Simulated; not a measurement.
# B on Ru(0001): change of the work function, part 3 of 5

How does B on the fcc site change the work function of Ru(0001) as the layer fills?

Plane-wave DFT, PBE, built-in PAW.

So far, work function, upper face (eV): step 2 (the clean slab) 5.03; step 3 (17 atoms, coverage 0.25 ML, cell 2x2) 5.32.

## (4) The covered slab, k-mesh 7×7×1, coverage 0.5 ML

System of this step: B/Ru(0001). The cell holds 18 atoms: 16 Ru and 2 B. Cell: a = 5.400 Å, b = 5.400 Å, c = 26.068 Å, α = 90.0°, β = 90.0°, γ = 60.0°. Vacuum lies along c.

Another coverage, to see how the dipoles act on each other as their distance changes.

The input, input.yaml:

```yaml
crystal:
  lattice:
    - [5.4, 0.0, 0.0]
    - [2.7, 4.6765371804, 0.0]
    - [0.0, 0.0, 26.0683524511]
  atoms:
    - { symbol: Ru, position: [0.3333333333, 0.3333333333, 0.3452462144] }
    - { symbol: Ru, position: [0.0, 0.0, 0.427276715] }
    - { symbol: Ru, position: [0.3333333333, 0.3333333333, 0.510106195] }
    - { symbol: Ru, position: [0.0, 0.0, 0.5898799714] }
    - { symbol: Ru, position: [0.3333333333, 0.8333333333, 0.3452462144] }
    - { symbol: Ru, position: [0.0, 0.5, 0.427276715] }
    - { symbol: Ru, position: [0.3333333333, 0.8333333333, 0.510106195] }
    - { symbol: Ru, position: [0.0, 0.5, 0.5898799714] }
    - { symbol: Ru, position: [0.8333333333, 0.3333333333, 0.3452462144] }
    - { symbol: Ru, position: [0.5, 0.0, 0.427276715] }
    - { symbol: Ru, position: [0.8333333333, 0.3333333333, 0.510106195] }
    - { symbol: Ru, position: [0.5, 0.0, 0.5898799714] }
    - { symbol: Ru, position: [0.8333333333, 0.8333333333, 0.3452462144] }
    - { symbol: Ru, position: [0.5, 0.5, 0.427276715] }
    - { symbol: Ru, position: [0.8333333333, 0.8333333333, 0.510106195] }
    - { symbol: Ru, position: [0.5, 0.5, 0.5898799714] }
    - { symbol: B, position: [0.1666666667, 0.1666666667, 0.6547537856] }
    - { symbol: B, position: [0.6666666667, 0.1666666667, 0.6547537856] }
kpoints:
  mp_grid: { grid: [7, 7, 1] }
hamiltonian:
  xc: pbe
scf:
  occupations: { method: fermi_dirac, width: 0.1 }
  convergence: { dr2_threshold: 1.0e-08 }
efield:
  axis: 3
  dipole_correction: true
  ramp_position: 0.97
  ramp_width: 0.06
relax:
  f_tol: 0.02
  max_steps: 60
  constraints: [{ sites: [0, 1, 4, 5, 8, 9, 12, 13] }]
output:
  bader: true
  dos: { projected: true, e_range: [-8, 4] }
  write_potential: true
  write_density: true
  volumetric_format: npy
```

Run with:

```console
$ dft run input.yaml --threads 4 --pin off --max-ram 12288MiB --backend cpu --events-out ev --progress --plain --runs-dir out
```

Numbers of over 12 decimals in the logs are rounded to 6 here.

The log of the run:

```text
[...]
Crystal: 18 atoms, lattice volume = 658.312 Å³
Basis set: ecut = 420 eV, 12813 PW (Γ), exchange–correlation on 80×80×360 points (8 copies of the dense FFT grid, shifted against one another)
Bands: 158, of which v1, the nominal top of the filled ones, is band 131 counted from 1 (130 counted from 0)
Symmetry: 4 space group operations
[...]
k-points: 16 of 49 (time reversal used)
[...]
SCF iter   1: F=—  HF=-94360.176438 eV  |F-HF|=—  |Δ(HF+E_count)|=         —  Δρ=1.11e-2  dr2=1.06e1  ethr=1.77e-3  p=0.004 e·Å  D=1.06e-3 V/Å  ΔV_dip=-0.03 eV  dr2_dipole=3.50e0  V_vac-E_F(+/−)=4.78/4.80 eV  ⟨swp⟩=8.4  Hψ=11298  notcnv=0
[...]
SCF iter  11: F=-94360.003448 eV  HF=-94360.003448 eV  |F-HF|=3.06e-8  |Δ(HF+E_count)|=   3.79e-8  Δρ=6.70e-7  dr2=5.07e-9  ethr=3.82e-12  p=-0.048 e·Å  D=-1.31e-2 V/Å  ΔV_dip=0.34 eV  dr2_dipole=2.75e-12  V_vac-E_F(+/−)=5.36/5.02 eV  ⟨swp⟩=10.6  Hψ=18284  notcnv=0
SCF 1 converged in 11 iterations: F = -94360.003448 eV  dr2 = 5.07e-9
[...]
relax step   1: F+E_penalty+E_count = -94360.00344789 eV  Δ(F+E_penalty+E_count) = +0.000e0 eV  max|allowed force component| = 2.622e0 eV/Å  Δτ_max = 0.0000 Å  (11 SCF iters, accepted)
[...]
SCF iter  11: F=-94361.307746 eV  HF=-94361.307746 eV  |F-HF|=3.42e-8  |Δ(HF+E_count)|=   1.75e-7  Δρ=4.29e-7  dr2=1.19e-9  ethr=3.82e-12  p=-0.015 e·Å  D=-4.21e-3 V/Å  ΔV_dip=0.11 eV  dr2_dipole=1.57e-12  V_vac-E_F(+/−)=5.13/5.02 eV  ⟨swp⟩=11.2  Hψ=18351  notcnv=0
SCF 2 converged in 11 iterations: F = -94361.307746 eV  dr2 = 1.19e-9
[...]
relax step   2: F+E_penalty+E_count = -94361.30774565 eV  Δ(F+E_penalty+E_count) = -1.304e0 eV  max|allowed force component| = 1.351e0 eV/Å  Δτ_max = 0.1995 Å  (11 SCF iters, accepted)
[...]
SCF iter   1: F=—  HF=-94361.600309 eV  |F-HF|=—  |Δ(HF+E_count)|=         —  Δρ=7.66e-3  dr2=2.62e0  ethr=9.24e-4  p=-0.015 e·Å  D=-4.21e-3 V/Å  ΔV_dip=0.11 eV  dr2_dipole=7.31e-1  V_vac-E_F(+/−)=5.17/5.06 eV  ⟨swp⟩=2.0  Hψ=8842  notcnv=0  defer=3
[...]
eigensolver tolerance schedule calibrated: the retry pair's looser diagonalisation under-reported the residual by θ = 0.07 (0.14/decade); ethr = c·dr2/N_el runs at the constant in force after the calibration composes with the one it found (an armed cap, an earlier calibration), c = 5.0e-2
[...]
SCF iter   2: F=—  HF=-94361.608247 eV  |F-HF|=—  |Δ(HF+E_count)|=   7.94e-3  Δρ=6.17e-3  dr2=7.11e-1  ethr=5.02e-4  p=-0.001 e·Å  D=-1.98e-4 V/Å  ΔV_dip=0.01 eV  dr2_dipole=5.38e-2  V_vac-E_F(+/−)=5.03/5.03 eV  ⟨swp⟩=3.0  Hψ=5068  notcnv=0  defer=3
[...]
SCF iter  10: F=-94361.465890 eV  HF=-94361.465890 eV  |F-HF|=9.20e-8  |Δ(HF+E_count)|=   2.57e-7  Δρ=8.61e-7  dr2=7.26e-9  ethr=1.92e-12  p=-0.008 e·Å  D=-2.17e-3 V/Å  ΔV_dip=0.06 eV  dr2_dipole=1.76e-9  V_vac-E_F(+/−)=5.10/5.04 eV  ⟨swp⟩=12.0  Hψ=19096  notcnv=0
SCF 3 converged in 10 iterations: F = -94361.465890 eV  dr2 = 7.26e-9
relax step   3: F+E_penalty+E_count = -94361.46589038 eV  Δ(F+E_penalty+E_count) = -1.581e-1 eV  max|allowed force component| = 8.459e-1 eV/Å  Δτ_max = 0.1973 Å  (10 SCF iters, accepted)
[...]
relax step   4: F+E_penalty+E_count = -94361.45183086 eV  Δ(F+E_penalty+E_count) = +1.406e-2 eV  max|allowed force component| = 3.764e-1 eV/Å  Δτ_max = 0.1564 Å  (11 SCF iters, rejected (line search))
[...]
relax step   5: F+E_penalty+E_count = -94361.52267004 eV  Δ(F+E_penalty+E_count) = -5.678e-2 eV  max|allowed force component| = 6.219e-2 eV/Å  Δτ_max = 0.0670 Å  (10 SCF iters, accepted)
[...]
relax step   6: F+E_penalty+E_count = -94361.52208174 eV  Δ(F+E_penalty+E_count) = +5.883e-4 eV  max|allowed force component| = 7.209e-2 eV/Å  Δτ_max = 0.0188 Å  (8 SCF iters, rejected (line search))
SCF iter   1: F=—  HF=-94361.523179 eV  |F-HF|=—  |Δ(HF+E_count)|=         —  Δρ=6.79e-4  dr2=3.15e-3  ethr=1.25e-5  p=-0.008 e·Å  D=-2.32e-3 V/Å  ΔV_dip=0.06 eV  dr2_dipole=2.46e-4  V_vac-E_F(+/−)=5.10/5.04 eV  ⟨swp⟩=2.2  Hψ=4543  notcnv=0  defer=1
[...]
SCF iter   7: F=-94361.523249 eV  HF=-94361.523249 eV  |F-HF|=3.79e-8  |Δ(HF+E_count)|=   2.89e-7  Δρ=8.83e-7  dr2=5.74e-9  ethr=3.82e-12  p=-0.008 e·Å  D=-2.21e-3 V/Å  ΔV_dip=0.06 eV  dr2_dipole=4.63e-10  V_vac-E_F(+/−)=5.10/5.04 eV  ⟨swp⟩=9.6  Hψ=20790  notcnv=0
SCF 7 converged in 7 iterations: F = -94361.523249 eV  dr2 = 5.74e-9
relax step   7: F+E_penalty+E_count = -94361.52324877 eV  Δ(F+E_penalty+E_count) = -5.787e-4 eV  max|allowed force component| = 6.399e-3 eV/Å  Δτ_max = 0.0074 Å  (7 SCF iters, accepted)
[...]
SCF converged after 7 iterations
Free energy (F): -94361.523249 eV
[...]
Internal energy: -94360.911474 eV  (E = F + TS)
E sigma→0 (E₀):  -94361.217362 eV
Entropy (-TS):   -0.611774 eV (-33.987 meV/atom)
Fermi energy:    4.721186 eV
Dipole field:    D = -0.002226 V/Å  (p = -0.008097 e·Å, saw-weighted, corrected)
Work function:   Φ+ = 5.0954 eV   Φ− = 5.0373 eV
[...]
--- Forces (eV/Å), atoms counted from 1 ---
  atom   1  Ru     0.00000000     0.05796069     0.55997019
  atom   2  Ru    -0.00000000     0.18193871    -0.57642823
  atom   3  Ru     0.00000000    -0.00183407    -0.00292555
  atom   4  Ru     0.00000000     0.00288531     0.00188194
  atom   5  Ru     0.00000000    -0.05971531     0.45887237
  atom   6  Ru     0.00000000    -0.17864023    -0.44570724
  atom   7  Ru     0.00000000     0.00196425     0.00476957
  atom   8  Ru     0.00000000     0.00187135     0.00041324
  atom   9  Ru     0.00000000     0.05796069     0.55997019
  atom  10  Ru    -0.00000000     0.18193871    -0.57642823
  atom  11  Ru     0.00000000    -0.00183407    -0.00292555
  atom  12  Ru     0.00000000     0.00288531     0.00188194
  atom  13  Ru     0.00000000    -0.05971531     0.45887237
  atom  14  Ru     0.00000000    -0.17864023    -0.44570724
  atom  15  Ru     0.00000000     0.00196425     0.00476957
  atom  16  Ru     0.00000000     0.00187135     0.00041324
  atom  17  B      0.00000000    -0.00639895    -0.00085545
  atom  18  B      0.00000000    -0.00639895    -0.00085545
  max |Σ_I F_I| component: 6.35e-5 eV/Å
--- Band table (eV; the first three rows and the last of 16) ---
  k-point 0: bands = [... 127 lower, 5.1696, 5.3672, 5.4138, 5.4931, 5.6033, 5.8165, 5.8233, 5.8388, ... 23 higher]
  k-point 1: bands = [... 127 lower, 4.9249, 5.1941, 5.2527, 5.3117, 5.4353, 5.4569, 5.5766, 5.7521, ... 23 higher]
  k-point 2: bands = [... 127 lower, 4.3806, 4.6713, 4.6883, 4.6996, 4.7905, 4.9321, 5.1474, 5.2699, ... 23 higher]
  k-point 15: bands = [... 127 lower, 4.2164, 4.2301, 4.3143, 4.3983, 4.6221, 4.7277, 4.9221, 5.0025, ... 23 higher]
--- Relaxed structure (7 steps of the walk, 5 accepted, 0 SCFs on fresh bases) ---
  F+E_penalty+E_count = -94361.52324877 eV   max|allowed force component| = 6.399e-3 eV/Å
  atoms:
    - { symbol: Ru, position: [0.333333, 0.3333333333, 0.345246] }
    - { symbol: Ru, position: [-4.895775143276421e-17, 0.0, 0.427276715] }
    - { symbol: Ru, position: [0.332209, 0.335583, 0.510486] }
    - { symbol: Ru, position: [0.00722352, -0.014447, 0.594005] }
    - { symbol: Ru, position: [0.333333, 0.833333, 0.345246] }
    - { symbol: Ru, position: [0.0, 0.500000, 0.427276715] }
    - { symbol: Ru, position: [0.333640, 0.832719, 0.507397] }
    - { symbol: Ru, position: [-0.000837994, 0.501676, 0.592930] }
    - { symbol: Ru, position: [0.83333333335, 0.3333333333, 0.345246] }
    - { symbol: Ru, position: [0.500000, 0.0, 0.427276715] }
    - { symbol: Ru, position: [0.832209, 0.335583, 0.510486] }
    - { symbol: Ru, position: [0.507224, -0.014447, 0.594005] }
    - { symbol: Ru, position: [0.83333333335, 0.833333, 0.345246] }
    - { symbol: Ru, position: [0.500000, 0.500000, 0.427276715] }
    - { symbol: Ru, position: [0.833640, 0.832719, 0.507397] }
    - { symbol: Ru, position: [0.499162, 0.501676, 0.592930] }
    - { symbol: B, position: [0.163066, 0.173867, 0.642379] }
    - { symbol: B, position: [0.663066, 0.173867, 0.642379] }
--- Bader charges: 18 sites ---
  site symbol  charge [e]  shift [e]
     0     Ru     -0.0587     0.0000
     1     Ru      0.0659     0.0000
     2     Ru      0.0284     0.0000
     3     Ru     -0.0908     0.0038
     4     Ru     -0.0527     0.0000
     5     Ru      0.0627     0.0001
     6     Ru     -0.0096     0.0000
     7     Ru     -0.0256     0.0022
     8     Ru     -0.0587     0.0000
     9     Ru      0.0659     0.0000
    10     Ru      0.0284     0.0000
    11     Ru     -0.0908     0.0038
    12     Ru     -0.0527     0.0000
    13     Ru      0.0627     0.0001
    14     Ru     -0.0096     0.0000
    15     Ru     -0.0256     0.0022
    16      B      0.0803     0.0060
    17      B      0.0803     0.0060
  estimated error of the sums over rays = 6.7e-4 e
```

The job ended after 6.5 min (4 threads of Arm Neoverse V2, shared host; peak memory 3.1 GiB; 25 min of CPU time).

The steps of the relaxation:

| step | energy less that of the first step (eV) | largest force component (eV/Å) |
| --- | --- | --- |
| 1 | 0.0000 | 2.6219 |
| 2 | -1.3043 | 1.3510 |
| 3 | -1.4624 | 0.8459 |
| 4 | -1.4484 | 0.3764 |
| 5 | -1.5192 | 0.0622 |
| 6 | -1.5186 | 0.0721 |
| 7 | -1.5198 | 0.0064 |

Relaxation steps 4, 6 were tried and not accepted.

The run keeps the 4 symmetry operations that it works with, so distortions that break them were not tested.

The atoms that moved most (Å):

| atom | dx | dy | dz | length |
| --- | --- | --- | --- | --- |
| B18 | 0.000 | 0.034 | -0.323 | 0.324 |
| B17 | 0.000 | 0.034 | -0.323 | 0.324 |
| Ru4 | 0.000 | -0.068 | 0.108 | 0.127 |
| Ru12 | 0.000 | -0.068 | 0.108 | 0.127 |
| Ru16 | 0.000 | 0.008 | 0.079 | 0.080 |
| Ru8 | 0.000 | 0.008 | 0.079 | 0.080 |
| Ru7 | 0.000 | -0.003 | -0.071 | 0.071 |
| Ru15 | 0.000 | -0.003 | -0.071 | 0.071 |

The relaxed structure:

```
Ru B
1.0
     5.40000    0.00000    0.00000
     2.70000    4.67654    0.00000
     0.00000    0.00000   26.06835
Ru B
16 2
Direct
  0.33333 0.33333 0.34525
  0.00000 0.00000 0.42728
  0.33221 0.33558 0.51049
  0.00722 0.98555 0.59400
  0.33333 0.83333 0.34525
  0.00000 0.50000 0.42728
  0.33364 0.83272 0.50740
  0.99916 0.50168 0.59293
  0.83333 0.33333 0.34525
  0.50000 0.00000 0.42728
  0.83221 0.33558 0.51049
  0.50722 0.98555 0.59400
  0.83333 0.83333 0.34525
  0.50000 0.50000 0.42728
  0.83364 0.83272 0.50740
  0.49916 0.50168 0.59293
  0.16307 0.17387 0.64238
  0.66307 0.17387 0.64238
```

This step gave:

```
energy at zero smearing        : -94361.2174 eV
work function, upper face      : 5.095 eV
work function, lower face      : 5.037 eV
dipole along the normal        : -0.008097 e·Å
step between the vacuum levels : 0.05802 eV
```

The density of states has structure finer than the step of the table below, so its rows give means over 0.25 eV, whole bins alone (the curve runs from -8 to 1.98 eV). Peaks (eV: height): -4.120: 34.0, -4.000: 36.2, -2.320: 38.6, -2.260: 36.0, -2.200: 38.7, -2.140: 39.8, 1.320: 34.1.

Density of states against energy, zero at the Fermi level; means over each step:

energy (eV), density of states (states/eV a cell) and a bar:
```
    -7.75        2.4 #
    -7.50        2.5 #
    -7.25        3.1 ##
    -7.00        2.5 #
    -6.75        1.1 
    -6.50        1.2 
    -6.25        1.7 #
    -6.00        7.9 ######
    -5.75       17.2 ###############
    -5.50       17.7 ###############
    -5.25       23.8 #####################
    -5.00       21.7 ###################
    -4.75       17.5 ###############
    -4.50       20.5 ##################
    -4.25       24.4 ######################
    -4.00       24.7 ######################
    -3.75       18.2 ################
    -3.50       20.3 ##################
    -3.25       19.9 #################
    -3.00       18.7 ################
    -2.75       26.5 ########################
    -2.50       23.1 ####################
    -2.25       33.5 ##############################
    -2.00       27.9 #########################
    -1.75       25.1 ######################
    -1.50       25.1 ######################
    -1.25       21.7 ###################
    -1.00       15.6 #############
    -0.75       18.5 ################
    -0.50       21.9 ###################
    -0.25       15.0 #############
     0.00       19.9 #################
     0.25       17.7 ###############
     0.50       19.9 #################
     0.75       24.9 ######################
     1.00       24.2 #####################
     1.25       29.1 ##########################
     1.50       21.3 ###################
     1.75       11.5 ##########
```

Projected DOS per atom over height of the atomic layer and energy from the Fermi level. Layers: Ru4 Ru4 Ru4 Ru4 B2 from below.

Values in states/eV, 22 rows by 5 columns, each cell a mean:
```
0.76 0.73 0.69 0.54 0.60
1.43 2.03 1.77 0.97 0.62
1.59 1.42 1.54 1.14 0.53
1.44 1.14 1.01 0.97 0.42
1.26 0.76 0.90 1.15 0.39
1.60 0.79 1.06 1.29 0.45
1.41 0.85 0.91 0.93 0.38
1.73 1.07 1.20 1.43 0.37
2.18 1.43 1.39 1.34 0.35
2.01 1.62 1.57 1.53 0.47
1.40 1.40 1.63 1.62 0.37
0.96 1.14 1.08 1.32 0.46
1.21 1.06 1.21 1.10 0.41
1.26 1.44 1.47 1.52 0.48
1.05 1.21 0.99 1.31 0.38
1.02 1.71 1.46 1.07 0.34
0.58 1.81 1.63 0.63 0.14
0.19 1.00 0.94 0.33 0.08
0.04 0.15 0.11 0.02 0.02
0.03 0.12 0.08 0.14 0.20
0.01 0.05 0.04 0.51 0.73
0.00 0.00 0.01 0.25 0.50
```
Columns: height of the atomic layer (Å) from 9 to 16.7 (not evenly spaced); rows upwards: energy from the Fermi level (eV) from -7.96 to 1.95.

The relaxation took 7 steps and lowered the energy by 1.5 eV; the largest force on the free atoms ends at 0.0064 eV/Å.

The covered face has 5.10 eV, +0.07 eV against the clean one; the bare back face has moved by -0.02 eV, a measure of how thin the slab is.

## (5) The covered slab, k-mesh 13×13×1, coverage 1 ML

System of this step: B/Ru(0001). The cell holds 5 atoms: 4 Ru and 1 B. Cell: a = 2.700 Å, b = 2.700 Å, c = 26.068 Å, α = 90.0°, β = 90.0°, γ = 60.0°. Vacuum lies along c.

Another coverage, to see how the dipoles act on each other as their distance changes.

input.yaml, the sections that differ from step 4:

```yaml
crystal:
  lattice:
    - [2.7, 0.0, 0.0]
    - [1.35, 2.3382685902, 0.0]
    - [0.0, 0.0, 26.0683524511]
  atoms:
    - { symbol: Ru, position: [0.6666666667, 0.6666666667, 0.3452462144] }
    - { symbol: Ru, position: [0.0, 0.0, 0.427276715] }
    - { symbol: Ru, position: [0.6666666667, 0.6666666667, 0.510106195] }
    - { symbol: Ru, position: [0.0, 0.0, 0.5898799714] }
    - { symbol: B, position: [0.3333333333, 0.3333333333, 0.6547537856] }
kpoints:
  mp_grid: { grid: [13, 13, 1] }
relax:
  f_tol: 0.02
  max_steps: 60
  constraints: [{ sites: [0, 1] }]
output:
  bader: true
  write_potential: true
  write_density: true
  volumetric_format: npy
# hamiltonian, scf, efield: as in step 4
```

The log of the run:

```text
[...]
Crystal: 5 atoms, lattice volume = 164.578 Å³
Basis set: ecut = 420 eV, 3273 PW (Γ), exchange–correlation on 40×40×360 points (8 copies of the dense FFT grid, shifted against one another)
Bands: 41, of which v1, the nominal top of the filled ones, is band 34 counted from 1 (33 counted from 0)
Symmetry: 6 space group operations
[...]
- { symbol: Ru, position: [-9.294331801915635e-18, -1.850371707762446e-17, 0.598472] }
    - { symbol: B, position: [0.333333, 0.333333, 0.647409] }
--- Bader charges: 5 sites ---
  site symbol  charge [e]  shift [e]
     0     Ru     -0.0592     0.0000
     1     Ru      0.0771     0.0000
     2     Ru     -0.0297     0.0000
     3     Ru     -0.1830     0.0058
     4      B      0.1948     0.0058
  estimated error of the sums over rays = 4.5e-4 e
[key lines of the parts left out:]
SCF converged after 7 iterations
Free energy (F): -23667.784753 eV
Fermi energy:    5.440285 eV
Dipole field:    D = 0.040610 V/Å  (p = 0.036936 e·Å, saw-weighted, corrected)
Work function:   Φ+ = 4.0124 eV   Φ− = 5.0710 eV
```

Run time: 28 s. Hardware: 4 threads; peak memory 0.47 GiB.

Step by step:

```csv
step,energy less that of the first step (eV),largest force component (eV/Å)
1,0.0000,2.9730
2,-0.3805,1.5769
3,-0.5828,0.9071
4,-0.6068,0.3697
5,-0.6123,0.0559
6,-0.6125,0.0011
```

Forces are held to the 6 operations that the run works with; a distortion that breaks them can't arise in this run.

The atoms that moved most (Å):

```csv
atom,dx,dy,dz,length
Ru4,0.000,0.000,0.224,0.224
B5,0.000,0.000,-0.191,0.191
Ru3,0.000,0.000,-0.052,0.052
```

The relaxed structure:

```xyz
5
Lattice="2.7000 0.0000 0.0000 1.3500 2.3383 0.0000 0.0000 0.0000 26.0684" Properties=species:S:1:pos:R:3
Ru    2.7000    1.5588    9.0000
Ru    0.0000    0.0000   11.1384
Ru    2.7000    1.5588   13.2456
Ru    0.0000    0.0000   15.6012
B     1.3500    0.7794   16.8769
```

The relaxation took 6 steps and lowered the energy by 0.61 eV; the largest force on the free atoms ends at 0.0011 eV/Å.

The covered face has 4.01 eV, -1.02 eV against the clean one; the bare back face has moved by +0.01 eV, a measure of how thin the slab is.

## (6) Work function against coverage

This step: plane-wave DFT, PBE, built-in PAW; work function against coverage.

The runs are now put side by side.

This step gave:

| Quantity | Value |
| --- | --- |
| work function of the clean face | 5.030 eV |
| largest change of the work function | -1.017 eV |

Work function of the covered face against coverage:

| coverage (adsorbates/nm²) | work function of the covered face (eV) |
| --- | --- |
| 0.00 | 5.03 |
| 3.96 | 5.32 |
| 7.92 | 5.10 |
| 15.84 | 4.01 |

The dipole per adsorbate comes from the change of the cell's dipole. Coverage, by row:

```
coverage (1/nm²)  coverage (ML)  work function (eV)  change (eV)  dipole per adsorbate, positive end outwards (debye)  mean height of the added atoms over the highest substrate atom (Å)
            3.96           0.25                5.32       0.2908                                                 -0.2                                                               1.239
            7.92            0.5               5.095       0.0657                                                -0.03                                                               1.261
           15.84              1               4.012       -1.017                                                0.172                                                               1.276
```

(Part 3 of 5 ends here.)

[Logs are printed without paths, hosts, clocks, repeated set-up lines and the standing remarks that a program may print on its own settings, such as how far it seeks lower states.]

[Hosts, paths, dates, database ids (printed as entryN), source tags and the programs' standing remarks are cut or masked in the printed files.]

[Maps of the electrostatic potential energy from the program leave out the sawtooth potential of an applied field or a dipole correction, so their vacuum need not be flat; planar profiles and work functions include it.]

[The density of states shown here was stored with 400 of the rows of the run's finer table, so its peaks can read low, often by over a quarter, or be missed, and its means over a window can be off by a tenth or more.]
